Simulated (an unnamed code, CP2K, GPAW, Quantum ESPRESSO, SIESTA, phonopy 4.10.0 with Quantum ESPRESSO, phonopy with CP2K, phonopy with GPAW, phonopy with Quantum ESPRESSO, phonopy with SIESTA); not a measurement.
# GeBr2 (P-3m1): modes at Γ in several programs

Wanted: relaxed cell and Γ modes of GeBr2 (P-3m1), from more than one program.

Program: Quantum ESPRESSO 7.5. Level of theory: DFT LDA, plane waves, GBRV ultrasoft pseudopotentials (first level). Results are calculated unless marked as measured.

**1. The structure**

The cell holds 3 atoms: 1 Ge and 2 Br. Its edges and angles: a = 4.050 Å, b = 4.050 Å, c = 20.000 Å, α = 90.0°, β = 90.0°, γ = 120.0°. Vacuum lies along c.

**2. A first look**

A cheap run with smearing and empty bands tells whether the crystal has a gap, which sets the smearing width and the k meshes later on.

This step: DFT LDA, scalar-relativistic, plane waves, PAW; PAW set soft_1 (unnamed code).

input.yaml reads:

```yaml
crystal:
  lattice:
    - [4.05, 0.0, 0.0]
    - [-2.025, 3.5074, 0.0]
    - [0.0, 0.0, 20.0]
  atoms:
    - { symbol: Ge, position: [0.0, 0.0, 0.5] }
    - { symbol: Br, position: [0.333333, 0.666667, 0.575] }
    - { symbol: Br, position: [0.666667, 0.333333, 0.425] }
kpoints:
  mp_grid: { grid: [6, 6, 1] }
hamiltonian:
  xc: lda
  pseudopotentials: { kind: paw, paw: { folder: soft_1 }, xc_functional: pbe }
scf:
  occupations: { method: gaussian, width: 0.1 }
output:
  forces: true
  stress: true
  eigenvalues: true
```

Run with:

```
> dft run input.yaml --threads 2 --pin off --max-ram 5120MiB --backend cpu --events-out ev --progress --plain --runs-dir out
```

Numbers of over 12 decimals in the logs are rounded to 6 here.

What it wrote:

```text
Warning: the atoms were moved onto the symmetric positions of the space group found under crystal.symmetry.tolerance 1.0e-5 (fractional; no operation is sought that the atoms, as they stand in a round, miss by more than twice it, and no atom is moved by as much as it), and the run uses the moved positions. Before a round's move an operation carried an atom to 4.05e-6 Å from where it should land, the largest such dist [...]
Engine: dft, aarch64-unknown-linux-gnu
Pseudopotentials: kind: paw
Pseudopotential: Ge, paw, valence charge 14, recommended cutoff 420 eV (normal), soft_1/Ge.paw
Pseudopotential: Br, paw, valence charge 7, recommended cutoff 420 eV (normal), soft_1/Br.paw
Functional definition: SPW92
  exchange = slater_x
  correlation = pw_c
Crystal: 3 atoms, lattice volume = 284.099 Å³
Basis set: ecut = 420 eV, 5539 PW (Γ)
[...]
E_core_change = 2.321349  (= ΣΔE_core)
  E_smearing   = -0.000000  (= −TS)
  E_closure    = -0.000000  (closes the sum)
  Σ components = -9604.914022   (vs F -9604.914022, Δ=0.00e0)
--- Forces (eV/Å), atoms counted from 1 ---
  atom   1  Ge    -0.00000000     0.00000000     0.00000000
  atom   2  Br     0.00000000    -0.00000000     0.11751429
  atom   3  Br    -0.00000000     0.00000000    -0.11751429
  max |Σ_I F_I| component: 5.27e-31 eV/Å
--- Stress (GPa, compression-positive) ---
       -0.373351       0.000000      -0.000000
        0.000000      -0.373351      -0.000000
       -0.000000      -0.000000       0.200092
  P = ⅓ Tr σ = -0.1822 GPa (-1.822 kbar)
--- Band table (eV; the first three rows and the last of 7) ---
  k-point 0: bands = [... 10 lower, -5.0781, -5.0746, -5.0746, -4.2972, -1.5993, -0.1636, -0.1636, 2.4350]
  k-point 1: bands = [... 10 lower, -5.5917, -5.0513, -4.9156, -3.7056, -0.9038, -0.0189, 0.1861, 2.8311]
  k-point 2: bands = [... 10 lower, -6.0646, -5.0400, -4.9792, -3.9374, -0.4760, 0.7361, 1.0857, 3.0373]
  k-point 6: bands = [... 10 lower, -6.7710, -5.1271, -5.1271, -3.5116, 0.8597, 0.8597, 1.2323, 4.2209]
[key lines of the parts left out:]
SCF converged after 7 iterations
Free energy (F): -9604.914022 eV
Fermi energy:    -2.553650 eV
```

The job ended after 2.6 s (2 threads of Arm Neoverse N1, shared host; peak memory 0.41 GiB).

Worked out from the results:

```
gap on the k-mesh : 1.912 eV
area per atom     : 4.735 Å²
```

A gap of 1.9 eV opens on this mesh, so the crystal is taken as an insulator.

**3. The level's own cell, Quantum ESPRESSO LDA**

A level has its own equilibrium cell, which is sought here; levels that aren't relaxed below take the first one's cell. Plane waves with GBRV ultrasoft potentials: the basis doesn't move with the atoms and converges with the cutoff.

This step: DFT LDA, plane waves, GBRV ultrasoft pseudopotentials (Quantum ESPRESSO 7.5).

relax.py reads:

```python
import os
import numpy as np
from ase.io import read, write
from ase.calculators.espresso import Espresso, EspressoProfile
from ase.constraints import FixSymmetry
from ase.optimize import BFGS
from ase.filters import FrechetCellFilter

def calculator(label):
    return Espresso(profile=EspressoProfile(command='mpirun -n 2 pw.x -nk 2', pseudo_dir=os.path.abspath('pseudo')), directory=label,
                    pseudopotentials={'Ge': 'Ge.upf', 'Br': 'Br.upf'}, kpts=(6, 6, 1),
                    input_data=dict(ecutwfc=61.0, ecutrho=366.0, occupations='smearing', smearing='gaussian', degauss=0.002, conv_thr=1e-10,
                                    mixing_beta=0.7, electron_maxstep=200, tprnfor=True, tstress=True))

atoms = read('POSCAR')
atoms.set_constraint(FixSymmetry(atoms, symprec=1e-3))
atoms.calc = calculator('relax')
opt = BFGS(FrechetCellFilter(atoms, mask=[1, 1, 0, 0, 0, 1]), trajectory='relax.traj')
if not opt.run(fmax=0.002, steps=80):
    raise RuntimeError('relaxation not converged')
print('cell', atoms.cell.cellpar().round(4), 'volume per atom', round(atoms.get_volume() / len(atoms), 4))
```

POSCAR reads:

```
Ge Br
 1.0000000000000000
     4.0499999999999998    0.0000000000000000    0.0000000000000000
    -2.0249999999999999    3.5074000000000001    0.0000000000000000
     0.0000000000000000    0.0000000000000000   20.0000000000000000
 Ge  Br 
   1   2
Direct
  0.0000000000000000  0.0000000000000000  0.5000000000000000
  0.3333330000000000  0.6666670000000000  0.5750000000000001
  0.6666670000000000  0.3333330000000000  0.4250000000000000
```

Run with:

```
> python relax.py
```

What it wrote:

```text
[clock times left out]
Step          Energy          fmax
BFGS:    0    -4167.576305        0.220764
BFGS:    1    -4167.578073        0.209976
BFGS:    2    -4167.605302        0.192204
BFGS:    3    -4167.606618        0.172302
BFGS:    4    -4167.612329        0.003150
BFGS:    5    -4167.612340        0.000162
cell [  3.91   3.91  20.    90.    90.   120.  ] volume per atom 88.2654
```

Relaxation path:

| step | energy less that of the first step (eV) | largest force (eV/Å) | volume (Å³) |
| --- | --- | --- | --- |
| 1 | 0.0000 | 0.1239 | 284.10 |
| 2 | -0.0018 | 0.1268 | 283.50 |
| 3 | -0.0290 | 0.1922 | 265.56 |
| 4 | -0.0303 | 0.1723 | 265.75 |
| 5 | -0.0360 | 0.0032 | 264.78 |
| 6 | -0.0360 | 0.0001 | 264.80 |

| cell as run | before | after | change |
| --- | --- | --- | --- |
| a (Å) | 4.050 | 3.910 | -3.5 % |
| b (Å) | 4.050 | 3.910 | -3.5 % |

The atoms that moved most (Å, along periodic axes as changes of fractional coordinates times the final cell, across vacuum about the mean position):

| atom | dx | dy | dz | length |
| --- | --- | --- | --- | --- |
| Br2 | 0.000 | 0.000 | 0.100 | 0.100 |
| Br3 | 0.000 | 0.000 | -0.100 | 0.100 |

The relaxed structure:

```
CELL_PARAMETERS angstrom
3.90999 0.00000 0.00000
-1.95499 3.38615 0.00000
0.00000 0.00000 20.00000
ATOMIC_POSITIONS crystal
Ge 0.00000 0.00000 0.50000
Br 0.33333 0.66667 0.58002
Br 0.66667 0.33333 0.41998
```

Numbers from this step:

* area per atom: 4.413 Å²

The cutoff is raised for this step, since the stress converges more slowly than the forces and a low one would shrink the cell.

**4. Displaced cells, Quantum ESPRESSO LDA (own cell)**

At the zone centre all cells move alike, so single atoms of the unit cell are moved, by 0.01 Å along the few directions that symmetry leaves unlike. In this tall cell the chosen directions point almost along c, so the in-plane shifts are only some thousandths of an Å and the in-plane and shear modes carry more noise.

forces.py reads:

```python
import os
import numpy as np
from ase.io import read, write
from ase.calculators.espresso import Espresso, EspressoProfile
from glob import glob

def calculator(label):
    return Espresso(profile=EspressoProfile(command='mpirun -n 2 pw.x -nk 2', pseudo_dir=os.path.abspath('pseudo')), directory=label,
                    pseudopotentials={'Ge': 'Ge.upf', 'Br': 'Br.upf'}, kpts=(6, 6, 1),
                    input_data=dict(ecutwfc=45.0, ecutrho=270.0, occupations='smearing', smearing='gaussian', degauss=0.002, conv_thr=1e-10,
                                    mixing_beta=0.7, electron_maxstep=200, tprnfor=True, tstress=False))

forces = []
for name in sorted(glob('POSCAR-*')):
    atoms = read(name, format='vasp')
    atoms.calc = calculator(name.replace('POSCAR', 'disp'))
    forces.append(atoms.get_forces())
    print(name, 'energy', round(atoms.get_potential_energy(), 6), 'eV  largest force', round(float(abs(forces[-1]).max()), 5), 'eV/A', flush=True)
np.save('forces.npy', np.array(forces))
```

POSCAR reads:

```
Ge Br
 1.0000000000000000
     3.9099896949565593    0.0000000000000000    0.0000000000000000
    -1.9549948724782795    3.3861503899339915    0.0000000000000000
     0.0000000000000000    0.0000000000000000   20.0000000000000000
 Ge  Br 
   1   2
Direct
  0.0000000000000000  0.0000000000000000  0.5000000000000000
  0.3333333333333333  0.6666666666666666  0.5800198000000000
  0.6666666666666665  0.3333333333333333  0.4199802000000000
```

displace.py reads:

```python
import phonopy
from phonopy.interface.calculator import read_crystal_structure, write_supercells_with_displacements

cell, info = read_crystal_structure('POSCAR', interface_mode='vasp')
ph = phonopy.Phonopy(cell, supercell_matrix=[1, 1, 1], primitive_matrix='P')
ph.generate_displacements(distance=0.01)
write_supercells_with_displacements('vasp', ph.supercell, ph.supercells_with_displacements)
ph.save('phonopy_disp.yaml')
print(len(ph.supercells_with_displacements), 'displaced supercells of', len(ph.supercell), 'atoms')
```

Run with:

```
> python displace.py
> python forces.py
```

What it wrote:

```text
POSCAR-001 energy -4167.606753 eV  largest force 0.0872 eV/A
POSCAR-002 energy -4167.606957 eV  largest force 0.04703 eV/A
POSCAR-003 energy -4167.60696 eV  largest force 0.04757 eV/A
```

Hardware: 2 MPI ranks.

The largest force components lie between 0.047 and 0.087 eV/Å. The forces are taken at 45 Ry, well under the cutoff of the relaxation, so they carry a larger basis error.

**5. From forces to phonons, Quantum ESPRESSO LDA (own cell)**

Forces over shifts give the constants, symmetry fills in the rest, and the drift of the forces is removed so that the acoustic modes vanish at Γ.

phonons.py reads:

```python
import numpy as np
import phonopy

ph = phonopy.load('phonopy_disp.yaml', produce_fc=False, is_nac=False)
f = np.load('forces.npy')
ph.forces = f - f.mean(axis=1, keepdims=True)
ph.produce_force_constants()
ph.symmetrize_force_constants()
ph.run_qpoints([[0, 0, 0]])
print('THz', np.round(ph.qpoints.frequencies[0], 3))
ph.set_irreps([0, 0, 0], degeneracy_tolerance=0.05)
ph.show_irreps()
```

Run with:

```
> python phonons.py
```

What it wrote:

```text
THz [-0.     0.     0.     2.473  2.473  3.251  3.251  3.977  6.601]

-------------------------------
  Irreducible representations
-------------------------------
q-point: [0. 0. 0.]
Point group: -3m
Point group at q-point: -3m

Original rotation matrices:

     1         2         3         4         5         6
 --------  --------  --------  --------  --------  --------
  1  0  0  -1  0  0   0 -1  0   0  1  0  -1  1  0   1 -1  0
  0  1  0   0 -1  0   1 -1  0  -1  1  0  -1  0  0   1  0  0
  0  0  1   0  0 -1   0  0  1   0  0 -1   0  0  1   0  0 -1

     7         8         9        10        11        12
 --------  --------  --------  --------  --------  --------
  0  1  0   0 -1  0   1 -1  0  -1  1  0  -1  0  0   1  0  0
  1  0  0  -1  0  0   0 -1  0   0  1  0  -1  1  0   1 -1  0
  0  0 -1   0  0  1   0  0 -1   0  0  1   0  0 -1   0  0  1

Transformation matrix:

 1.000  0.000  0.000
 0.000  1.000  0.000
 0.000  0.000  1.000

Rotation matrices after transformation matrix:

     E         i        C3        S6        C3        S6
 --------  --------  --------  --------  --------  --------
  1  0  0  -1  0  0   0 -1  0   0  1  0  -1  1  0   1 -1  0
  0  1  0   0 -1  0   1 -1  0  -1  1  0  -1  0  0   1  0  0
  0  0  1   0  0 -1   0  0  1   0  0 -1   0  0  1   0  0 -1

    C2'       sgd       C2'       sgd       C2'       sgd
 --------  --------  --------  --------  --------  --------
  0  1  0   0 -1  0   1 -1  0  -1  1  0  -1  0  0   1  0  0
  1  0  0  -1  0  0   0 -1  0   0  1  0  -1  1  0   1 -1  0
  0  0 -1   0  0  1   0  0 -1   0  0  1   0  0 -1   0  0  1

Character table:

  1 (  -0.000): Not found. Try adjusting tolerance value in IRREPS.
    ( 3,   0.0) ( 3, 180.0) ( 0,   0.0) ( 0,   0.0) ( 0,   0.0) ( 0,   0.0)
    ( 1, 180.0) ( 1,   0.0) ( 1, 180.0) ( 1,   0.0) ( 1, 180.0) ( 1,   0.0)

  4 (   2.473): Eu
    ( 2,   0.0) ( 2, 180.0) ( 1, 180.0) ( 1,   0.0) ( 1, 180.0) ( 1,   0.0)
    ( 0,   0.0) ( 0,   0.0) ( 0,   0.0) ( 0,   0.0) ( 0,   0.0) ( 0,   0.0)

  6 (   3.251): Eg
    ( 2,   0.0) ( 2,   0.0) ( 1, 180.0) ( 1, 180.0) ( 1, 180.0) ( 1, 180.0)
    ( 0,   0.0) ( 0,   0.0) ( 0,   0.0) ( 0,   0.0) ( 0,   0.0) ( 0,   0.0)

  8 (   3.977): A1g
    ( 1,   0.0) ( 1,   0.0) ( 1,   0.0) ( 1,   0.0) ( 1,   0.0) ( 1,   0.0)
    ( 1,   0.0) ( 1,   0.0) ( 1,   0.0) ( 1,   0.0) ( 1,   0.0) ( 1,   0.0)

  9 (   6.601): A2u
    ( 1,   0.0) ( 1, 180.0) ( 1,   0.0) ( 1, 180.0) ( 1,   0.0) ( 1, 180.0)
    ( 1, 180.0) ( 1,   0.0) ( 1, 180.0) ( 1,   0.0) ( 1, 180.0) ( 1,   0.0)
```

Numbers from this step:

```yaml
highest_optical_zone_centre_mode_no_lo_to_term: 220.2 cm⁻¹
lowest_optical_zone_centre_mode: 82.5 cm⁻¹
```

No LO-TO term; unit eigenvectors of the mass-weighted matrix. The modes at Γ (shares of kinetic energy by element, %):

| mode | frequency (cm⁻¹) | Ge % | Br % |
| --- | --- | --- | --- |
| 1 | 0.0 | 31 | 69 |
| 2 | 0.0 | 31 | 69 |
| 3 | 0.0 | 31 | 69 |
| 4 | 82.5 | 69 | 31 |
| 5 | 82.5 | 69 | 31 |
| 6 | 108.4 | 0 | 100 |
| 7 | 108.4 | 0 | 100 |
| 8 | 132.7 | 0 | 100 |
| 9 | 220.2 | 69 | 31 |

Displacements in mode 4 (82.5 cm⁻¹), the largest set to 1:
```
Ge1 -0.05  1.00  0.00
Br2  0.02 -0.45  0.00
Br3  0.02 -0.45  0.00
```

Displacements in mode 9 (220.2 cm⁻¹), the largest set to 1:
```
Ge1  0.00  0.00  1.00
Br2  0.00  0.00 -0.45
Br3  0.00  0.00 -0.45
```

The lowest optical mode at Γ lies at 82 cm⁻¹.

**6. The level's own cell, SIESTA LDA DZP**

A level has its own equilibrium cell, which is sought here; levels that aren't relaxed below take the first one's cell. Strictly confined atomic orbitals (DZP) keep the basis small; forces then carry an error of the basis and a ripple from the real-space grid.

This step: DFT LDA, numerical atomic orbitals (DZP), PseudoDojo norm-conserving pseudopotentials converted to PSML (SIESTA 5.4.2).

relax.py reads:

```python
import os
import numpy as np
from ase.io import read, write
from ase.units import Rydberg
from ase.calculators.siesta import Siesta
from ase.calculators.siesta.parameters import Species
from ase.constraints import FixSymmetry
from ase.optimize import BFGS
from ase.filters import FrechetCellFilter

def calculator(label):
    return Siesta(label='siesta', directory=label, command='mpirun -n 2 siesta < PREFIX.fdf > PREFIX.out', xc='PW92', basis_set='DZP',
                  energy_shift=0.002 * Rydberg, mesh_cutoff=800 * Rydberg, spin='non-polarized', pseudo_path=os.path.abspath('pseudo'), symlink_pseudos=True,
                  species=[Species(symbol=e, basis_set='DZP', pseudopotential=e + '.psml') for e in ['Ge', 'Br']],
                  fdf_arguments={'kgrid.MonkhorstPack': ['9 0 0 0.0', '0 9 0 0.0', '0 0 1 0.0'], 'SCF.DM.Tolerance': 1e-6, 'MaxSCFIterations': 200, 'SCF.MustConverge': True,
                                 'ElectronicTemperature': '0.01 eV', 'SCF.Mixer.Weight': 0.2, 'SCF.Mixer.History': 8, 'Diag.ParallelOverK': True,
                                 'Grid.CellSampling': ['0.5 0.5 0.0', '0.5 0.0 0.5', '0.0 0.5 0.5']})

atoms = read('POSCAR')
atoms.set_constraint(FixSymmetry(atoms, symprec=1e-3))
atoms.calc = calculator('relax')
opt = BFGS(FrechetCellFilter(atoms, mask=[1, 1, 0, 0, 0, 1]), trajectory='relax.traj')
if not opt.run(fmax=0.002, steps=80):
    raise RuntimeError('relaxation not converged')
print('cell', atoms.cell.cellpar().round(4), 'volume per atom', round(atoms.get_volume() / len(atoms), 4))
```

POSCAR is that of step 4.

Run with:

```
> python relax.py
```

What it wrote:

```text
[clock times left out]
Step          Energy          fmax
BFGS:    0    -3287.800898        0.337938
BFGS:    1    -3287.806714        0.291733
BFGS:    2    -3287.823658        0.024778
BFGS:    3    -3287.823711        0.010406
BFGS:    4    -3287.823718        0.010765
BFGS:    5    -3287.823755        0.014220
BFGS:    6    -3287.823794        0.012859
BFGS:    7    -3287.823827        0.006149
BFGS:    8    -3287.823835        0.001746
cell [  3.9472   3.9472  20.      90.      90.     120.    ] volume per atom 89.9549
```

Relaxation path:

| step | energy less that of the first step (eV) | largest force (eV/Å) | volume (Å³) |
| --- | --- | --- | --- |
| 1 | 0.0000 | 0.3379 | 264.80 |
| 2 | -0.0058 | 0.2917 | 265.62 |
| 3 | -0.0228 | 0.0248 | 270.63 |
| 4 | -0.0228 | 0.0104 | 270.88 |
| 5 | -0.0228 | 0.0085 | 270.89 |
| 6 | -0.0229 | 0.0004 | 270.75 |
| 7 | -0.0229 | 0.0044 | 270.46 |
| 8 | -0.0229 | 0.0049 | 270.03 |
| 9 | -0.0229 | 0.0017 | 269.86 |

| cell as run | before | after | change |
| --- | --- | --- | --- |
| a (Å) | 3.910 | 3.947 | +1.0 % |
| b (Å) | 3.910 | 3.947 | +1.0 % |

The atoms that moved most (Å, along periodic axes as changes of fractional coordinates times the final cell, across vacuum about the mean position):

| atom | dx | dy | dz | length |
| --- | --- | --- | --- | --- |
| Br3 | 0.000 | 0.000 | -0.042 | 0.042 |
| Br2 | 0.000 | 0.000 | 0.042 | 0.042 |

Final coordinates:

```xyz
3
Lattice="3.9472 0.0000 0.0000 -1.9736 3.4184 0.0000 0.0000 0.0000 20.0000" Properties=species:S:1:pos:R:3
Ge    0.0000    0.0000   10.0000
Br    0.0000    2.2789   11.6428
Br    1.9736    1.1395    8.3572
```

Worked out from the results:

- area per atom: 4.498 Å²

The free energy falls by 7.6 meV an atom, and the optimiser's largest gradient, the cell's included, ends at 0.002 eV/Å.

**7. Forces on displaced atoms, SIESTA LDA DZP (own cell)**

In this tall cell the chosen directions point almost along c, so the in-plane shifts are only some thousandths of an Å and the in-plane and shear modes carry more noise.

forces.py reads:

```python
import os
import numpy as np
from ase.io import read, write
from ase.units import Rydberg
from ase.calculators.siesta import Siesta
from ase.calculators.siesta.parameters import Species
from glob import glob

def calculator(label):
    return Siesta(label='siesta', directory=label, command='mpirun -n 2 siesta < PREFIX.fdf > PREFIX.out', xc='PW92', basis_set='DZP',
                  energy_shift=0.002 * Rydberg, mesh_cutoff=800 * Rydberg, spin='non-polarized', pseudo_path=os.path.abspath('pseudo'), symlink_pseudos=True,
                  species=[Species(symbol=e, basis_set='DZP', pseudopotential=e + '.psml') for e in ['Ge', 'Br']],
                  fdf_arguments={'kgrid.MonkhorstPack': ['9 0 0 0.0', '0 9 0 0.0', '0 0 1 0.0'], 'SCF.DM.Tolerance': 1e-6, 'MaxSCFIterations': 200, 'SCF.MustConverge': True,
                                 'ElectronicTemperature': '0.01 eV', 'SCF.Mixer.Weight': 0.2, 'SCF.Mixer.History': 8, 'Diag.ParallelOverK': True,
                                 'Grid.CellSampling': ['0.5 0.5 0.0', '0.5 0.0 0.5', '0.0 0.5 0.5']})

forces = []
for name in sorted(glob('POSCAR-*')):
    atoms = read(name, format='vasp')
    atoms.calc = calculator(name.replace('POSCAR', 'disp'))
    forces.append(atoms.get_forces())
    print(name, 'energy', round(atoms.get_potential_energy(), 6), 'eV  largest force', round(float(abs(forces[-1]).max()), 5), 'eV/A', flush=True)
np.save('forces.npy', np.array(forces))
```

POSCAR reads:

```
Ge Br
 1.0000000000000000
     3.9472334005390004    0.0000000000000000    0.0000000000000000
    -1.9736167002695002    3.4184043995332112    0.0000000000000000
     0.0000000000000000    0.0000000000000000   20.0000000000000000
 Ge  Br 
   1   2
Direct
  0.0000000000000000  0.0000000000000000  0.5000000000000000
  0.3333333333333333  0.6666666666666665  0.5821409000000000
  0.6666666666666666  0.3333333333333333  0.4178591000000000
```

displace.py is that of step 4.

Run with:

```
> python displace.py
> python forces.py
```

What it wrote:

```text
POSCAR-001 energy -3287.82338 eV  largest force 0.09202 eV/A
POSCAR-002 energy -3287.823576 eV  largest force 0.04995 eV/A
POSCAR-003 energy -3287.823612 eV  largest force 0.0467 eV/A
```

Worked out from the results:

```yaml
net_force_left_over_by_displaced_cell: 9.00e-5, 6.00e-5, 1.10e-4 eV/Å
```

The largest force components lie between 0.047 and 0.092 eV/Å.

(Part 1 of 3 ends here.)

[Host names and launcher messages were left out of these logs when they were recorded.]

[Logs are printed without paths, hosts, clocks, repeated set-up lines and the standing remarks that a program may print on its own settings, such as how far it seeks lower states.]

[Hosts, paths, dates, database ids (printed as entryN), source tags and the programs' standing remarks are cut or masked in the printed files.]
